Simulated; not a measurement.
# Barriers and T(E) in Si/MgBr2/Ca, part 3 of 3

Aim: where the metal's Fermi level sits in the semiconductor's gap in Si/MgBr2/Ca, and what the stack passes. The semiconductor is Si diamond(111), undoped, with its far face capped by hydrogen, and the metal is Ca fcc(111), with MgBr2 1T layers between them (two layers in the relaxed core). After relaxation the nearest pair at the metal is Ca–Br at 3.40 Å, along the normal. The common net has a side of 3.83 Å, which strains the semiconductor by -1.0 %, the layer between by +0.0 % and the metal by -1.9 %, against typed lattice constants near PBE's. The first steps treat the bulk crystals alone.

PBE+D3(BJ) DFT, plane waves, PAW files (the session's first sound run).

So far. Step 4 (Relaxation): The largest force component on a free atom ends at 0.028 eV/Å. At one or more of this run's solves the program warned of density in the dipole ramp over its bound, where dipole, forces and levels can be off.

## Step 5: T(E) from the semiconductor into the metal, atomic planes in the barrier 6, gap between the electrodes 16.22 Å

This step: PBE DFT, plane waves, PAW files; ballistic transmission by layer matching between semi-infinite leads.

System of this step: Si/MgBr2/Ca. The cell holds 28 atoms: 12 Si, 4 Br, 2 Mg, 9 Ca and 1 H. Cell: a = 3.830 Å, b = 3.830 Å, c = 73.009 Å, α = 90.0°, β = 90.0°, γ = 120.0°. Regions: left electrode, 12 atoms (12 Si); barrier, 6 atoms (4 Br and 2 Mg); right electrode, 9 atoms (9 Ca). Vacuum lies along c.

The semiconductor is one lead and the metal the other. The lead's open channels mark its band edges against the Fermi level.

Contents of input.yaml:

```yaml
crystal:
  lattice:
    - [3.83, 0.0, 0.0]
    - [-1.915, 3.3168772965, 0.0]
    - [0.0, 0.0, 73.0088142055]
  atoms:
    - { symbol: Si, position: [0.0, 0.0, 0.1164242988] }
    - { symbol: Si, position: [0.33333333, 0.66666667, 0.1271558526] }
    - { symbol: Si, position: [0.33333333, 0.66666667, 0.1593014769] }
    - { symbol: Si, position: [0.66666667, 0.33333333, 0.1700330308] }
    - { symbol: Si, position: [0.66666667, 0.33333333, 0.2021786551] }
    - { symbol: Si, position: [0.0, 0.0, 0.2129102089] }
    - { symbol: Si, position: [0.0, 0.0, 0.2450558332] }
    - { symbol: Si, position: [0.33333333, 0.66666667, 0.2557873871] }
    - { symbol: Si, position: [0.33333333, 0.66666667, 0.2879330114] }
    - { symbol: Si, position: [0.66666667, 0.33333333, 0.2986645652] }
    - { symbol: Si, position: [0.66666667, 0.33333333, 0.3310559211] }
    - { symbol: Si, position: [0.0, 0.0, 0.3399912651] }
    - { symbol: Br, position: [0.0, 0.0, 0.3888345228] }
    - { symbol: Mg, position: [0.66666667, 0.33333333, 0.4090750026] }
    - { symbol: Br, position: [0.33333333, 0.66666667, 0.430158051] }
    - { symbol: Br, position: [0.0, 0.0, 0.4742667837] }
    - { symbol: Mg, position: [0.66666667, 0.33333333, 0.4943884866] }
    - { symbol: Br, position: [0.33333333, 0.66666667, 0.5156686685] }
    - { symbol: Ca, position: [0.33333333, 0.66666667, 0.5622001856] }
    - { symbol: Ca, position: [0.66666667, 0.33333333, 0.6039829689] }
    - { symbol: Ca, position: [0.0, 0.0, 0.6467106406] }
    - { symbol: Ca, position: [0.33333333, 0.66666667, 0.6896123948] }
    - { symbol: Ca, position: [0.66666667, 0.33333333, 0.732514149] }
    - { symbol: Ca, position: [0.0, 0.0, 0.7754159032] }
    - { symbol: Ca, position: [0.33333333, 0.66666667, 0.8183176573] }
    - { symbol: Ca, position: [0.66666667, 0.33333333, 0.8612194115] }
    - { symbol: Ca, position: [0.0, 0.0, 0.9041211657] }
    - { symbol: H, position: [0.0, 0.0, 0.0958788343] }
kpoints:
  mp_grid: { grid: [8, 8, 1] }
scf:
  occupations: { method: fermi_dirac, width: 0.1 }
  max_iter: 150
hamiltonian:
  xc: pbe
efield:
  axis: 3
  dipole_correction: true
output:
  transmission:
    kmesh: [12, 12]
    e_range: [-2.5, 2.5]
    de: 0.05
    leads: [[4, 6], [23, 24]]
  dos: { projected: true, e_range: [-6, 5], de: 0.05 }
  write_potential: true
  write_density: true
  volumetric_format: npy
```

Run with:

```console
dft run input.yaml --threads 4 --pin off --max-ram 16384MiB --backend cpu --events-out ev --progress --plain --runs-dir out
```

Numbers of over 12 decimals in the logs are rounded to 6 here.

What it wrote:

```text
[...]
Crystal: 28 atoms, lattice volume = 927.478 Å³
Basis set: ecut = 420 eV, 18087 PW (Γ)
Bands: 122, of which v1, the nominal top of the filled ones, is band 94 counted from 1 (93 counted from 0)
Symmetry: 6 space group operations
[...]
k-points: 10 of 64 (time reversal used)
[...]
SCF iter   1: F=—  HF=-38985.137016 eV  |F-HF|=—  |Δ(HF+E_count)|=         —  Δρ=6.02e-3  dr2=1.11e2  ethr=1.77e-3  p=0.051 e·Å  D=9.89e-3 V/Å  ΔV_dip=-0.72 eV  dr2_dipole=7.50e1  V_vac-E_F(+/−)=2.53/3.42 eV  ⟨swp⟩=19.5  Hψ=9449  notcnv=0  defer=2
[...]
SCF iter  17: F=-38984.638978 eV  HF=-38984.638978 eV  |F-HF|=1.21e-8  |Δ(HF+E_count)|=   5.24e-9  Δρ=3.81e-7  dr2=1.05e-8  ethr=5.35e-11  p=0.101 e·Å  D=1.97e-2 V/Å  ΔV_dip=-1.44 eV  dr2_dipole=3.85e-9  V_vac-E_F(+/−)=2.79/4.37 eV  ⟨swp⟩=2.3  Hψ=1697  notcnv=0
[...]
SCF 1 converged in 17 iterations: F = -38984.638978 eV  dr2 = 1.05e-8
[...]
transmission: 140 of 1368 steps passed
transmission: 276 of 1368 steps passed
[...]
transmission: 1368 of 1368 steps passed
WARN: The output density's exchange-correlation potential varies sharply where the density is thin. Do not read a vacuum level from v_tot or v_xc, or from such a field of the output density. On a cell that repeats whose density bears no net charge and no dipole along the vacuum's axis use v_es (v_loc + v_h of the components); under efield.dipole_correction with no amplitude use v_es + v_field, which holds any externa [...]
SCF converged after 17 iterations
Free energy (F): -38984.638978 eV
[...]
Internal energy: -38984.171741 eV  (E = F + TS)
E sigma→0 (E₀):  -38984.405359 eV
Entropy (-TS):   -0.467237 eV (-16.687 meV/atom)
Fermi energy:    4.273311 eV
Dipole field:    D = 0.019781 V/Å  (p = 0.101388 e·Å, saw-weighted, corrected)
Work function:   Φ+ = 2.7918 eV (in doubt: plateau slope 7.5e-1 eV/Å)   Φ− = 4.3743 eV (in doubt: plateau slope 1.5e-2 eV/Å)
[...]
--- Band table (eV; the first three rows and the last of 10) ---
  k-point 0: bands = [... 90 lower, 3.7620, 3.9581, 3.9581, 4.1633, 4.2946, 4.5436, 4.6447, 4.8955, ... 24 higher]
  k-point 1: bands = [... 90 lower, 3.2959, 3.5217, 3.7455, 4.2378, 4.5002, 4.6151, 4.7819, 5.0056, ... 24 higher]
  k-point 2: bands = [... 90 lower, 3.2641, 3.4322, 3.8719, 4.3397, 4.3716, 4.6840, 4.9778, 5.1853, ... 24 higher]
  k-point 9: bands = [... 90 lower, 4.0601, 4.1383, 4.1731, 4.2485, 4.3296, 4.4688, 4.5959, 4.6797, ... 24 higher]
--- Transmission ---
  basis      : 109 plane waves across, 72 finite elements along
  points     : 19, standing for a mesh of 12 x 12
  energies   : 101 from -2.500000 to 2.500000 eV about the Fermi level, 0.050000 eV apart; the leads are filled to 0.000000 eV, and channels, transmission and decay are at 0.000000 eV
  crystal 0  : Si2, at the sites [4, 6], period 3.1304 Å, over 15.65 Å; its Hamiltonian steps by up to 14.6 meV
    offset         : up to 0.0000 Å between an atom of the period and one for which it stands
    channels       : 0.000000e0 a spin
    conductance    : none, the energies end too early or step too widely for 300 K: set another output.transmission.e_range or a lower de, or, where they end at an eighth of basis.ecutwfc, a higher one
    slowest decay  : 0.0807 /Å at (0.0000, 0.0000)
  crystal 1  : Ca1, at the sites [23, 24], period 3.1322 Å, over 21.93 Å; its Hamiltonian steps by up to 6.4 meV
[...]
channels       : 1.111111e0 a spin
[...]
junction   : crystal 0 to crystal 1, 16.33 to 55.05 Å
    transmission   : 0.000000e0 a spin
[...]
```

Run time: 2.8 min. Hardware: 4 threads of Arm Neoverse V2, shared host; peak memory 2.9 GiB; 11 min of CPU time.

This step gave:

| Item | Value |
| --- | --- |
| free energy | -38984.6390 eV |
| Fermi energy | 4.273 eV |
| level to which the leads are filled | 0 eV from the Fermi level |
| transmission at the Fermi level (a spin, zone mean) | 0 |
| channels of the lower lead | 0 |
| channels of the upper lead | 1.111 |
| potential step in the lower lead | 14.6 meV |
| potential step in the upper lead | 6.4 meV |

One spin. Table of transmission, zone mean by energy, zero at the Fermi level:

```tsv
energy (eV)	transmission, zone mean
-2.400	3.3e-5
-2.200	3.1e-5
-2.000	3.0e-5
-1.800	3.0e-5
-1.600	3.1e-5
-1.400	3.2e-5
-1.200	3.1e-5
-1.000	1.8e-5
-0.800	6.2e-6
-0.600	0
-0.400	0
-0.200	0
0.000	0
0.200	0
0.400	5.9e-5
0.600	3.4e-5
0.800	6.7e-5
1.000	6.0e-5
1.200	2.5e-4
1.250	0.0188
1.400	0.00126
1.600	0.00875
1.800	0.0554
2.000	0.0663
2.050	0.102
2.200	0.0883
2.350	0.151
2.400	0.146
```

One spin. Open channels, zone mean against energy, zero at the Fermi level:

```tsv
energy (eV)	lower lead	upper lead
-2.50	1.59	0.382
-2.35	1.72	0.424
-2.25	1.63	0.424
-2.10	1.59	0.507
-1.95	1.42	0.590
-1.80	1.30	0.590
-1.70	1.30	0.632
-1.55	1.22	0.632
-1.40	0.938	0.757
-1.30	0.854	0.757
-1.15	0.604	0.840
-1.00	0.562	0.854
-0.90	0.354	0.854
-0.75	0.312	0.896
-0.60	0.146	0.896
-0.45	0.146	0.833
-0.35	0.0208	0.833
-0.20	0	0.625
-0.05	0	0.986
0.00	0	1.11
0.05	0	0.736
0.20	0	0.778
0.35	0.0417	0.986
0.45	0.125	1.07
0.60	0.292	1.30
0.75	0.333	0.882
0.90	0.5	1.09
1.00	0.667	1.34
1.15	0.833	1.32
1.30	0.986	1.15
1.40	1.15	1.07
1.55	1.40	1.07
1.70	1.57	0.944
1.80	1.90	0.903
1.95	2.03	0.819
2.10	2.15	0.653
2.25	2.32	0.611
2.35	2.34	0.458
2.50	2.03	0.757
```

Projected DOS an atom over height of the atomic layer and energy from the Fermi level. Layers: H Si Si Si Si Si Si Si Si Si Si Si Si Br Mg Br Br Mg Br Ca Ca Ca Ca Ca Ca Ca Ca Ca; projections on atoms miss part of the total, and the computed bands can run out at the top of the range; a column is the mean of 2 neighbouring layers, the last of those left over.

Ten even steps from '_' (0.00 states/eV) to '@' (1.84 states/eV), each cell a mean:
```
__......________..__________
____________________________
________________..__________
__________..--______________
____________++____..::....::
__________________..::::::::
____....__________..--------
__..........______..--------
..::::::::::..____..::::::::
..--------::..____........::
..====--==--..____..::::::::
..--::::::--..______..::::..
::==========..______........
::----------..______......__
::----::----..______________
::::::----::--::____________
::::::::::::@@%%____________
--::::::....%%%%____________
____________++++--::________
____..____..++==@@##________
__________..--::####________
__________..::::++++________
```
Columns: height of the atomic layer (Å) from 7.75 to 64.4 (not evenly spaced); rows upwards: energy from the Fermi level (eV) from -6 to 1.25.

The semiconductor's channels close between -0.30 and +0.30 eV. In the worse lead the potential repeats within 15 meV, which the program lets pass. At one or more of this run's solves the program warned of density in the dipole ramp over its bound, where dipole, forces and levels can be off.

## Step 6: T(E) from the semiconductor into the metal, atomic planes in the barrier 9, gap between the electrodes 22.45 Å

System of this step: Si/MgBr2/Ca. The cell holds 31 atoms: 12 Si, 6 Br, 3 Mg, 9 Ca and 1 H. Its edges and angles: a = 3.830 Å, b = 3.830 Å, c = 79.237 Å, α = 90.0°, β = 90.0°, γ = 120.0°. Regions: left electrode, 12 atoms (12 Si); barrier, 9 atoms (6 Br and 3 Mg); right electrode, 9 atoms (9 Ca). Vacuum lies along c.

A thicker layer between them.

Contents of input.yaml:

```yaml
crystal:
  lattice:
    - [3.83, 0.0, 0.0]
    - [-1.915, 3.3168772965, 0.0]
    - [0.0, 0.0, 79.2374505097]
  atoms:
    - { symbol: Si, position: [0.0, 0.0, 0.1072725074] }
    - { symbol: Si, position: [0.33333333, 0.66666667, 0.1171604836] }
    - { symbol: Si, position: [0.33333333, 0.66666667, 0.1467792295] }
    - { symbol: Si, position: [0.66666667, 0.33333333, 0.1566672056] }
    - { symbol: Si, position: [0.66666667, 0.33333333, 0.1862859515] }
    - { symbol: Si, position: [0.0, 0.0, 0.1961739277] }
    - { symbol: Si, position: [0.0, 0.0, 0.2257926736] }
    - { symbol: Si, position: [0.33333333, 0.66666667, 0.2356806497] }
    - { symbol: Si, position: [0.33333333, 0.66666667, 0.2652993956] }
    - { symbol: Si, position: [0.66666667, 0.33333333, 0.2751873718] }
    - { symbol: Si, position: [0.66666667, 0.33333333, 0.305032533] }
    - { symbol: Si, position: [0.0, 0.0, 0.3132654944] }
    - { symbol: Br, position: [0.0, 0.0, 0.3582693189] }
    - { symbol: Mg, position: [0.66666667, 0.33333333, 0.3769187508] }
    - { symbol: Br, position: [0.33333333, 0.66666667, 0.3963445192] }
    - { symbol: Br, position: [0.0, 0.0, 0.4369859867] }
    - { symbol: Mg, position: [0.66666667, 0.33333333, 0.4555259783] }
    - { symbol: Br, position: [0.33333333, 0.66666667, 0.4749517468] }
    - { symbol: Br, position: [0.0, 0.0, 0.5155932143] }
    - { symbol: Mg, position: [0.66666667, 0.33333333, 0.5341332059] }
    - { symbol: Br, position: [0.33333333, 0.66666667, 0.5537406117] }
    - { symbol: Ca, position: [0.33333333, 0.66666667, 0.5966144152] }
    - { symbol: Ca, position: [0.66666667, 0.33333333, 0.6351127698] }
    - { symbol: Ca, position: [0.0, 0.0, 0.6744817377] }
    - { symbol: Ca, position: [0.33333333, 0.66666667, 0.7140111039] }
    - { symbol: Ca, position: [0.66666667, 0.33333333, 0.7535404701] }
    - { symbol: Ca, position: [0.0, 0.0, 0.7930698364] }
    - { symbol: Ca, position: [0.33333333, 0.66666667, 0.8325992026] }
    - { symbol: Ca, position: [0.66666667, 0.33333333, 0.8721285688] }
    - { symbol: Ca, position: [0.0, 0.0, 0.911657935] }
    - { symbol: H, position: [0.0, 0.0, 0.088342065] }
kpoints:
  mp_grid: { grid: [8, 8, 1] }
scf:
  occupations: { method: fermi_dirac, width: 0.1 }
  max_iter: 150
hamiltonian:
  xc: pbe
efield:
  axis: 3
  dipole_correction: true
output:
  transmission:
    kmesh: [12, 12]
    e_range: [-2.5, 2.5]
    de: 0.05
    leads: [[4, 6], [26, 27]]
  dos: { projected: true, e_range: [-6, 5], de: 0.05 }
  write_potential: true
  write_density: true
  volumetric_format: npy
```

What it wrote:

```text
[...]
Crystal: 31 atoms, lattice volume = 1006.604 Å³
Basis set: ecut = 420 eV, 19645 PW (Γ)
Bands: 137, of which v1, the nominal top of the filled ones, is band 106 counted from 1 (105 counted from 0)
Symmetry: 6 space group operations
[...]
k-points: 10 of 64 (time reversal used)
[...]
SCF iter   1: F=—  HF=-46479.611907 eV  |F-HF|=—  |Δ(HF+E_count)|=         —  Δρ=5.08e-3  dr2=8.31e1  ethr=1.77e-3  p=0.088 e·Å  D=1.59e-2 V/Å  ΔV_dip=-1.26 eV  dr2_dipole=1.46e1  V_vac-E_F(+/−)=2.23/3.76 eV  ⟨swp⟩=19.6  Hψ=10636  notcnv=0  defer=5
[...]
SCF iter  16: F=-46479.265906 eV  HF=-46479.265906 eV  |F-HF|=4.05e-8  |Δ(HF+E_count)|=   3.69e-9  Δρ=6.08e-7  dr2=3.91e-8  ethr=4.74e-11  p=0.106 e·Å  D=1.91e-2 V/Å  ΔV_dip=-1.51 eV  dr2_dipole=6.72e-9  V_vac-E_F(+/−)=2.63/4.38 eV  ⟨swp⟩=14.2  Hψ=4450  notcnv=0
[...]
SCF 1 converged in 16 iterations: F = -46479.265906 eV  dr2 = 3.91e-8
[...]
transmission: 158 of 1558 steps passed
transmission: 314 of 1558 steps passed
[...]
transmission: 1558 of 1558 steps passed
[...]
SCF converged after 16 iterations
Free energy (F): -46479.265906 eV
[...]
Internal energy: -46478.797395 eV  (E = F + TS)
E sigma→0 (E₀):  -46479.031650 eV
Entropy (-TS):   -0.468511 eV (-15.113 meV/atom)
Fermi energy:    4.461600 eV
Dipole field:    D = 0.019011 V/Å  (p = 0.105755 e·Å, saw-weighted, corrected)
Work function:   Φ+ = 2.6278 eV (in doubt: plateau slope 1.3e0 eV/Å)   Φ− = 4.3816 eV (in doubt: plateau slope 3.2e-2 eV/Å)
[...]
--- Band table (eV; the first three rows and the last of 10) ---
  k-point 0: bands = [... 102 lower, 3.9470, 4.1424, 4.1424, 4.3285, 4.4631, 4.7382, 4.8043, 5.0636, ... 27 higher]
  k-point 1: bands = [... 102 lower, 3.4837, 3.7066, 3.9298, 4.4248, 4.6827, 4.8218, 4.9406, 5.1694, ... 27 higher]
  k-point 2: bands = [... 102 lower, 3.4484, 3.6201, 4.0598, 4.5274, 4.5657, 4.8714, 5.1648, 5.3715, ... 27 higher]
  k-point 9: bands = [... 102 lower, 4.2485, 4.3269, 4.3616, 4.4369, 4.5180, 4.6571, 4.7837, 4.8680, ... 27 higher]
--- Transmission ---
  basis      : 109 plane waves across, 82 finite elements along
  points     : 19, standing for a mesh of 12 x 12
[...]
channels       : 0.000000e0 a spin
[...]
slowest decay  : 0.0807 /Å at (0.0000, 0.0000)
[...]
channels       : 1.111111e0 a spin
[...]
junction   : crystal 0 to crystal 1, 16.33 to 61.27 Å
    transmission   : 0.000000e0 a spin
[...]
```

Wall time 3.2 min (4 threads); peak memory 3.4 GiB.

This step gave:

* free energy: -46479.2659 eV
* Fermi energy: 4.462 eV
* potential step in the lower lead: 12.4 meV
* potential step in the upper lead: 6.5 meV

One spin. The transmission, zone mean by energy, zero at the Fermi level:

```tsv
energy (eV)	transmission, zone mean
-2.400	7.9e-7
-2.200	6.6e-7
-2.000	6.0e-7
-1.800	5.9e-7
-1.600	6.0e-7
-1.400	6.4e-7
-1.200	6.7e-7
-1.000	3.7e-7
-0.800	5.2e-8
-0.600	0
-0.400	0
-0.200	0
0.000	0
0.200	0
0.400	2.0e-6
0.600	8.9e-7
0.800	7.0e-7
1.000	2.6e-6
1.200	1.9e-4
1.400	6.6e-4
1.600	6.2e-4
1.800	0.0213
2.000	0.0357
2.050	0.0403
2.200	0.0120
2.250	0.0394
2.400	0.00634
```

One spin. Open channels, zone mean against energy, zero at the Fermi level:

```tsv
energy (eV)	lower lead	upper lead
-2.400	1.72	0.424
-2.200	1.55	0.507
-2.000	1.51	0.590
-1.800	1.30	0.590
-1.600	1.22	0.632
-1.400	0.938	0.757
-1.200	0.604	0.840
-1.000	0.562	0.854
-0.800	0.312	0.812
-0.600	0.146	0.896
-0.400	0.104	0.833
-0.200	0	0.625
0.000	0	1.11
0.200	0	0.778
0.400	0.0417	1.07
0.600	0.292	1.30
0.800	0.417	1.05
1.000	0.667	1.34
1.200	0.833	1.11
1.400	1.15	1.07
1.600	1.40	1.03
1.800	1.90	0.903
2.000	2.11	0.778
2.200	2.36	0.694
2.400	2.08	0.583
```

Projected DOS an atom over height of the atomic layer and energy from the Fermi level. Layers: H Si Si Si Si Si Si Si Si Si Si Si Si Br Mg Br Br Mg Br Br Mg Br Ca Ca Ca Ca Ca Ca Ca Ca Ca; projections on atoms miss part of the total, and the computed bands can run out at the top of the range; a column is the mean of 2 neighbouring layers, the last of those left over.

Ten even steps from '_' (0.00 states/eV) to '@' (2.46 states/eV), each cell a mean:
```
____________________::__________
________________________________
________________________________
__________..::__________________
____________==________..........
______________________::::::::::
______________________::::::::::
__........____________::::::::::
__..::::....__________......::..
..::::::::::..________..........
..--::::--::..________......::..
..::..::..::..________..........
..--::------..________..__......
..::::::::::..__________..______
..::::::::::..__________________
....::::::::====________________
......::::..%%%%....____________
::::::....__==--++**____________
____________==--++%%..__________
____________--::==@@==__________
____________::..==@@++__________
____________::::::**==__________
```
Columns: height of the atomic layer (Å) from 7.75 to 72.2 (not evenly spaced); rows upwards: energy from the Fermi level (eV) from -6 to 1.35.

The semiconductor's channels close between -0.30 and +0.30 eV. In the worse lead the potential repeats within 12 meV, which the program lets pass. At one or more of this run's solves the program warned of density in the dipole ramp over its bound, where dipole, forces and levels can be off.

## Step 7: Results

| Item | Value |
| --- | --- |
| valence edge of the semiconductor lead against the Fermi level, 6 planes | -0.30 eV |
| conduction edge of the semiconductor lead against the Fermi level, 6 planes | +0.30 eV |
| valence edge of the semiconductor lead against the Fermi level, 9 planes | -0.30 eV |
| conduction edge of the semiconductor lead against the Fermi level, 9 planes | +0.30 eV |

What this shows: The metal's Fermi level lies in the gap of the semiconductor, 0.30 eV under the first conduction channel and 0.30 eV over the last valence one, as read in the lead, away from the contact; bands can bend on the way there. The edges are read from the typed mesh and energy grid, to 0.05 eV at best. Adding 3 atomic planes to the layer under the metal moves the conduction edge by +0.00 eV, about one grid step or less. The semiconductor is undoped and only a few nanometres thick, with its far face capped by hydrogen. A semilocal functional narrows gaps, and the two barriers add up to the gap, so their sum is too small. No spin-orbit coupling, phonons, disorder or image charges enter; the interfaces are ordered, one cell wide and lattice-matched by strain. Semilocal gaps are too small, which can bring a band edge of the barrier nearer to the Fermi level than it is.

[Logs are printed without paths, hosts, clocks, repeated set-up lines and the standing remarks that a program may print on its own settings, such as how far it seeks lower states.]

[Hosts, paths, dates, database ids (printed as entryN), source tags and the programs' standing remarks are cut or masked in the printed files.]
